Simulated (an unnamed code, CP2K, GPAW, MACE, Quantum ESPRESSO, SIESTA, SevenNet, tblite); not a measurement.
# Codes compared on random packing of Ge3N4 (70 atoms)

How near do other programs and methods come to a plane-wave reference for random packing of Ge3N4 (70 atoms)? A plane-wave run serves as the reference.

Calculated with Quantum ESPRESSO 7.5; Kohn-Sham DFT, PBE, SSSP efficiency 1.3.0 pseudopotentials, plane waves.

### Step 1. The structure

The cell holds 70 atoms: 30 Ge and 40 N. Cell: a = 9.946 Å, b = 9.946 Å, c = 9.946 Å, α = 90.0°, β = 90.0°, γ = 90.0°. 70 atoms (30 Ge, 40 N) packed at random in a cube at 4.62 g/cm³ and pushed apart as soft spheres, cations and anions kept from their own kind; a start for melting by ab initio MD, not an equilibrated structure. Then every atom was moved at random, 0.02 Å r.m.s. a Cartesian component.

### Step 2. The reference run

pw.in reads:

```
&control
  calculation = 'scf'
  pseudo_dir = './pseudo'
  outdir = './tmp'
  disk_io = 'none'
  tprnfor = .true.
  tstress = .true.
/
&system
  ibrav = 0
  nat = 70
  ntyp = 2
  ecutwfc = 60
  ecutrho = 480
  nosym = .true.
  occupations = 'smearing'
  smearing = 'fd'
  degauss = 0.003675
/
&electrons
  conv_thr = 3.5e-07
  electron_maxstep = 100
  mixing_beta = 0.4
  mixing_mode = 'plain'
  diagonalization = 'david'
/
ATOMIC_SPECIES
Ge 72.630 Ge.upf
N 14.007 N.upf
CELL_PARAMETERS angstrom
9.94600 0.00000 0.00000
0.00000 9.94600 0.00000
0.00000 0.00000 9.94600
ATOMIC_POSITIONS crystal
Ge 0.42489 0.01424 0.64456
Ge 0.24427 0.56144 0.90004
Ge 0.43979 0.86039 0.31437
Ge 0.28480 0.29312 0.84952
Ge 0.01692 0.07388 0.83372
Ge 0.84133 0.09992 0.04880
Ge 0.74864 0.20700 0.48297
Ge 0.92639 0.40541 0.22805
Ge 0.68894 0.75082 0.46255
Ge 0.18097 0.34450 0.60456
Ge 0.63138 0.58321 0.81266
Ge 0.85893 0.63089 0.63518
[... 54 atom lines left out ...]
N 0.76738 0.30153 0.31353
N 0.15261 0.54799 0.67004
N 0.03434 0.21511 0.02536
N 0.64156 0.96651 0.25171
K_POINTS gamma
```

Run with:

```bash
OMP_NUM_THREADS=1 mpirun -np 4 pw.x -in pw.in > output.txt
```

What it wrote:

```text
Program PWSCF
     gamma-point specific algorithms are used
     one sub-group per band group will be used
     scalapack distributed-memory algorithm (size of sub-group:  2*  2 procs)
     Parallelization info
     sticks:   dense  smooth     PW     G-vecs:    dense   smooth      PW
     Min        3376    1689    419               294876   104285   13005
     Max        3378    1692    422               294882   104292   13010
     Sum       13509    6761   1685              1179519   417149   52035
     bravais-lattice index     =            0
     lattice parameter (alat)  =      18.7952  a.u.
     unit-cell volume          =    6639.6008 (a.u.)^3
     number of atoms/cell      =           70
     number of atomic types    =            2
     number of electrons       =       620.00
[... lines left out ...]
     scf convergence threshold =      3.5E-07
[... lines left out ...]
     number of k points=     1  Fermi-Dirac smearing, width (Ry)=  0.0037
[... lines left out ...]
     total energy              =   -7201.07444020 Ry
[... lines left out ...]
     total energy              =   -7197.73630537 Ry
[... lines left out ...]
     total energy              =   -7204.33579867 Ry
[... lines left out ...]
     total energy              =   -7208.16714501 Ry
[... lines left out ...]
     total energy              =   -7208.16714506 Ry
[... lines left out ...]
   -17.5695 -17.5659 -17.5449 -17.5338 -17.5329 -17.5183 -17.5032 -17.4977
   -17.4847 -17.4810 -17.4787 -17.4774 -17.4704 -17.4664 -17.4527 -17.4453
   -17.4434 -17.4357 -17.4278 -17.4245 -17.4198 -17.4154 -17.4129 -17.4100
[...]
10.5824  10.6507  10.8305  10.9139  11.0177  11.0649  11.0745  11.1644
    11.2431  11.3519  11.4078  11.5100  11.5722  11.7237  11.8927  11.9537
    12.0055  12.1733  12.2194  12.3211
     the Fermi energy is     7.4868 ev
!    total energy              =   -7208.16714484 Ry
     estimated scf accuracy    <       0.00000031 Ry
     smearing contrib. (-TS)   =      -0.02704720 Ry
     internal energy E=F+TS    =   -7208.14009765 Ry
     The total energy is F=E-TS. E is the sum of the following terms:
     one-electron contribution =   -4372.80211873 Ry
     hartree contribution      =    2693.63705099 Ry
     xc contribution           =   -1955.88114036 Ry
     ewald contribution        =   -3573.09388955 Ry
     convergence has been achieved in  45 iterations
     Forces acting on atoms (cartesian axes, Ry/au):
     atom    1 type  1   force =    -0.02121474    0.07971773   -0.08526461
     atom    2 type  1   force =    -0.07183019   -0.02875956   -0.02468732
     atom    3 type  1   force =    -0.00308169    0.03124874    0.03990735
[...]
atom   69 type  2   force =    -0.04701579   -0.04378822   -0.04431264
     atom   70 type  2   force =     0.03357150   -0.11079068    0.01125595
     Total force =     0.645461     Total SCF correction =     0.002553
     Computing stress (Cartesian axis) and pressure
          total   stress  (Ry/bohr**3)                   (kbar)     P=      -57.91
  -0.00046210  -0.00006290   0.00003456          -67.98       -9.25        5.08
  -0.00006290  -0.00042188  -0.00003665           -9.25      -62.06       -5.39
   0.00003456  -0.00003665  -0.00029701            5.08       -5.39      -43.69
     Message from routine punch:
     Nothing written, as per user request (disk_io='none')
```

Elapsed: 5.5 min, on 4 MPI ranks of Intel Xeon Platinum 8375C at 2.90GHz (Ice Lake), shared host; peak memory 3.5 GiB.

Banners, paths, timers and routine set-up lines are dropped from the logs unmarked, and long logs keep their key lines alone; longer cuts are marked.

Numbers from this run:

```
r.m.s. force component : 1.145 eV/Å
longest force          : 3.745 eV/Å
pressure               : -5.791 GPa
```

### Step 3. Local order

Pair distribution functions g(r), in bins of 0.2 Å:

| r (Å) | total | N-N | N-Ge | Ge-Ge |
| --- | --- | --- | --- | --- |
| 1.80 | 1.06 | 0.00 | 2.17 | 0.00 |
| 2.00 | 0.76 | 0.00 | 1.56 | 0.00 |
| 2.20 | 0.63 | 0.00 | 1.28 | 0.00 |
| 2.40 | 1.61 | 2.04 | 1.94 | 0.00 |
| 2.60 | 1.02 | 1.06 | 1.00 | 0.97 |
| 2.80 | 1.49 | 1.56 | 0.97 | 2.75 |
| 3.00 | 1.21 | 1.03 | 1.12 | 1.76 |
| 3.20 | 0.96 | 1.18 | 0.83 | 0.93 |
| 3.40 | 0.94 | 1.06 | 0.96 | 0.68 |
| 3.60 | 0.99 | 1.13 | 0.87 | 1.07 |
| 3.80 | 0.81 | 0.71 | 0.79 | 1.02 |
| 4.00 | 0.98 | 1.28 | 0.73 | 1.14 |
| 4.20 | 0.86 | 0.70 | 0.95 | 0.90 |
| 4.40 | 0.95 | 0.75 | 1.13 | 0.82 |
| 4.60 | 1.18 | 1.11 | 1.14 | 1.35 |
| 4.80 | 0.91 | 1.12 | 0.87 | 0.60 |

### Step 4. What was run beside it

The programs:
- CP2K 2026.2: Gaussian basis with GTH pseudopotentials and a plane-wave density; labels give functional, basis (MOLOPT sets; SR short-range, UZH the newer set with its own potentials), grid cutoff/relative cutoff and solver (OT: orbital transformation; TRS4, TC2, SIGN: linear-scaling purification with its sparsity filter), or its built-in tight binding.
- GPAW 26.7.0: PAW with atomic orbitals (LCAO), plane waves or a real-space grid of spacing h.
- MACE: machine-learned potential, published weights.
- SIESTA 5.4.2: numerical atomic orbitals, whose automatically made sets are far from complete, with PseudoDojo norm-conserving potentials that we converted to its format (checked against plane waves on the same files for H, C, O, Si, Ge and Ca alone); labels give functional, basis size, energy shift and mesh cutoff.
- SevenNet: machine-learned potential, published weights.
- tblite 0.8.0: extended tight binding, driven from Python.

All use the same cell and atoms; the electronic-structure runs use the same k-mesh, and an electronic temperature of 580 K (0.05 eV) where levels are smeared.

Differences are against the plane-wave reference, forces as r.m.s. over components; share is that over the reference's r.m.s. force, slope the least-squares factor from reference forces to these. Total energies of different programs have different zeros and aren't compared.

| run | Δ force, r.m.s. (meV/Å) | share (%) | slope | Δ pressure (GPa) | cores | CPU time | memory (GiB) |
| --- | --- | --- | --- | --- | --- | --- | --- |
| reference | - | - | - | - | 4 | 22 min | 3.5 |
| CP2K PBE+D3(BJ), DZVP-MOLOPT-SR, 600/50 Ry, diagonalisation | 93.9 | 8.20 | 1.007 | 0.27 | 4 | - | - |
| CP2K PBE, DZVP-MOLOPT-SR, 210/50 Ry, diagonalisation (coarse) | 91.1 | 7.96 | 1.014 | 1.90 | 2 | - | - |
| CP2K PBE, DZVP-MOLOPT-SR, 600/50 Ry, diagonalisation | 80.9 | 7.07 | 1.017 | 1.87 | 4 | - | - |
| CP2K PBE, SZV-MOLOPT-SR, 600/50 Ry, diagonalisation (coarse) | 569 | 49.7 | 1.155 | 9.26 | 2 | - | - |
| GPAW PBE, LCAO dzp, h 0.18 Å | 271 | 23.7 | 1.061 | - | 1 | - | - |
| GPAW PBE, LCAO sz(dzp), h 0.18 Å (coarse) | 833 | 72.7 | 1.159 | - | 1 | - | - |
| GPAW PBE, LCAO szp(dzp), h 0.18 Å (coarse) | 444 | 38.8 | 1.087 | - | 1 | - | - |
| GPAW PBE, plane waves 550 eV | 108 | 9.47 | 1.027 | -8.20 | 2 | - | - |
| MACE MP-0b3 medium potential | 579 | 50.6 | 0.650 | -1.87 | 1 | - | - |
| MACE MPA-0 medium potential | 387 | 33.8 | 0.914 | -0.201 | 1 | - | - |
| SIESTA PBE, DZ, shift 0.01 Ry, mesh 500 Ry (coarse) | 569 | 49.7 | 1.127 | 3.57 | 1 | - | - |
| SIESTA PBE, DZP, shift 0.01 Ry, mesh 150 Ry (coarse) | 320 | 27.9 | 1.063 | 3.89 | 1 | - | - |
| SIESTA PBE, DZP, shift 0.01 Ry, mesh 500 Ry | 322 | 28.1 | 1.064 | 3.67 | 2 | - | - |
| SIESTA PBE, DZP, shift 0.02 Ry, mesh 500 Ry | 266 | 23.3 | 1.071 | 0.386 | 2 | - | - |
| SIESTA PBE, SZ, shift 0.02 Ry, mesh 500 Ry (coarse) | 853 | 74.5 | 1.226 | 4.15 | 1 | - | - |
| SevenNet 0 potential | 595 | 51.9 | 0.822 | -2.56 | 1 | - | - |
| tblite GFN1-xTB | 735 | 64.2 | 0.674 | -2.78 | 1 | - | - |

Rows marked coarse were listed beforehand as settings not expected to be converged; some can still land near the reference.

CPU time is summed over cores on a shared host, where runs went side by side, so it is rough. Memory under MPI is the largest rank's times the ranks.

Runs without a result: CP2K GFN1-xTB, diagonalisation (not converged, the SCF not settling).

Mean charges by element (e), by run and scheme:

| run | scheme | Ge | N |
| --- | --- | --- | --- |
| CP2K PBE+D3(BJ), DZVP-MOLOPT-SR, 600/50 Ry, diagonalisation | Mulliken | +0.56 | -0.42 |
| CP2K PBE+D3(BJ), DZVP-MOLOPT-SR, 600/50 Ry, diagonalisation | Hirshfeld | +0.26 | -0.19 |
| CP2K PBE, DZVP-MOLOPT-SR, 600/50 Ry, diagonalisation | Mulliken | +0.56 | -0.42 |
| CP2K PBE, DZVP-MOLOPT-SR, 600/50 Ry, diagonalisation | Hirshfeld | +0.26 | -0.19 |
| SIESTA PBE, DZP, shift 0.01 Ry, mesh 500 Ry | Hirshfeld | +0.23 | -0.17 |
| SIESTA PBE, DZP, shift 0.02 Ry, mesh 500 Ry | Hirshfeld | +0.22 | -0.16 |
| tblite GFN1-xTB | Mulliken | +0.37 | -0.28 |

Within one program, basis, potentials and functional, energies share a zero. Each run against its twin at the usual cutoff or grid and solver:

| run | twin | Δ energy (meV/atom) | Δ force, r.m.s. (meV/Å) |
| --- | --- | --- | --- |
| CP2K PBE, DZVP-MOLOPT-SR, 210/50 Ry, diagonalisation | DZVP-MOLOPT-SR, 600/50 Ry, diagonalisation | -0.510 | 39.6 |
| SIESTA PBE, DZP, shift 0.01 Ry, mesh 150 Ry | DZP, shift 0.01 Ry, mesh 500 Ry | -12.2 | 10.5 |

### Step 5. Results

| Quantity | Value |
| --- | --- |
| reference r.m.s. force component | 1.15 eV/Å |
| nearest in forces | CP2K PBE, DZVP-MOLOPT-SR, 600/50 Ry, diagonalisation, 7.1 % |
| farthest in forces | SIESTA PBE, SZ, shift 0.02 Ry, mesh 500 Ry (coarse), 74 % |

What this shows: PBE on plane waves or a grid with other potentials, cutoffs or grids, coarse settings apart, differs from the reference by 9.5 % (GPAW PBE, plane waves 550 eV) of the r.m.s. force; potentials, valence shells or grid differ, and the table alone doesn't part them. The PBE runs in local orbitals, coarse settings apart, differ by 7.1 % (CP2K PBE, DZVP-MOLOPT-SR, 600/50 Ry, diagonalisation) to 28 % (SIESTA PBE, DZP, shift 0.01 Ry, mesh 500 Ry); basis, grid and potentials can all enter. Tight binding differs by 64 % (tblite GFN1-xTB); it is another model, with fitted parameters of its own, and the xTB methods hold dispersion. Machine-learned potentials differ by 34 % (MACE MPA-0 medium potential) to 52 % (SevenNet 0 potential); they were trained on other programs' data. Among those trained on PBE data the slope goes as low as 0.65, with a correlation of 0.87, so directions differ as well as sizes. Rows with another functional or a dispersion term differ by 8.2 % (CP2K PBE+D3(BJ), DZVP-MOLOPT-SR, 600/50 Ry, diagonalisation), which mixes the change of model with differences of basis and potentials. Runs with settings chosen to be coarse differ by 8.0 % (CP2K PBE, DZVP-MOLOPT-SR, 210/50 Ry, diagonalisation) to 74 % (SIESTA PBE, SZ, shift 0.02 Ry, mesh 500 Ry), their programs' other errors included. Of the electronic-structure runs, CP2K PBE, DZVP-MOLOPT-SR, 600/50 Ry, diagonalisation comes nearest, at 7.1 %; its pressure misses by +1.9 GPa. In pressure, CP2K PBE, SZV-MOLOPT-SR, 600/50 Ry, diagonalisation misses by +9.3 GPa, at the same functional. Charges hang on model, scheme and program or settings: among these rows the mean for Ge runs from +0.22 to +0.56 e. In the reference: levels near the Fermi energy are neither full nor empty under the smearing, so no gap is quoted. Periodic xTB results under one method name differ between programs and library versions. The potentials hold different valence shells: 620 electrons in the reference, 320 in GPAW and 320 in CP2K with SZV-MOLOPT-SR; this bears on differences. GPAW's setups keep the filled d shell of Ge in the core. The reference's pressure holds the uncorrected Pulay stress of its 60 Ry basis, so small pressure differences, and their order, may be the reference's own error. Machine-learned potentials mimic data converged in k, so the reference's own k-point error enters their differences. The reference's pressure of -5.8 GPa belongs to a cell and atoms that aren't relaxed at this level. The electronic-structure runs sample only Γ, in a cell whose shortest periodic width is 10 Å, which is coarse for a cell with partly filled levels.

[Also dropped from logs without a mark: logging warnings of Python, and SIESTA's first energy breakdown and zero terms.]

[Logs are printed without paths, hosts, clocks, repeated set-up lines and the standing remarks that a program may print on its own settings, such as how far it seeks lower states.]

[Hosts, paths, dates, database ids (printed as entryN), source tags and the programs' standing remarks are cut or masked in the printed files.]
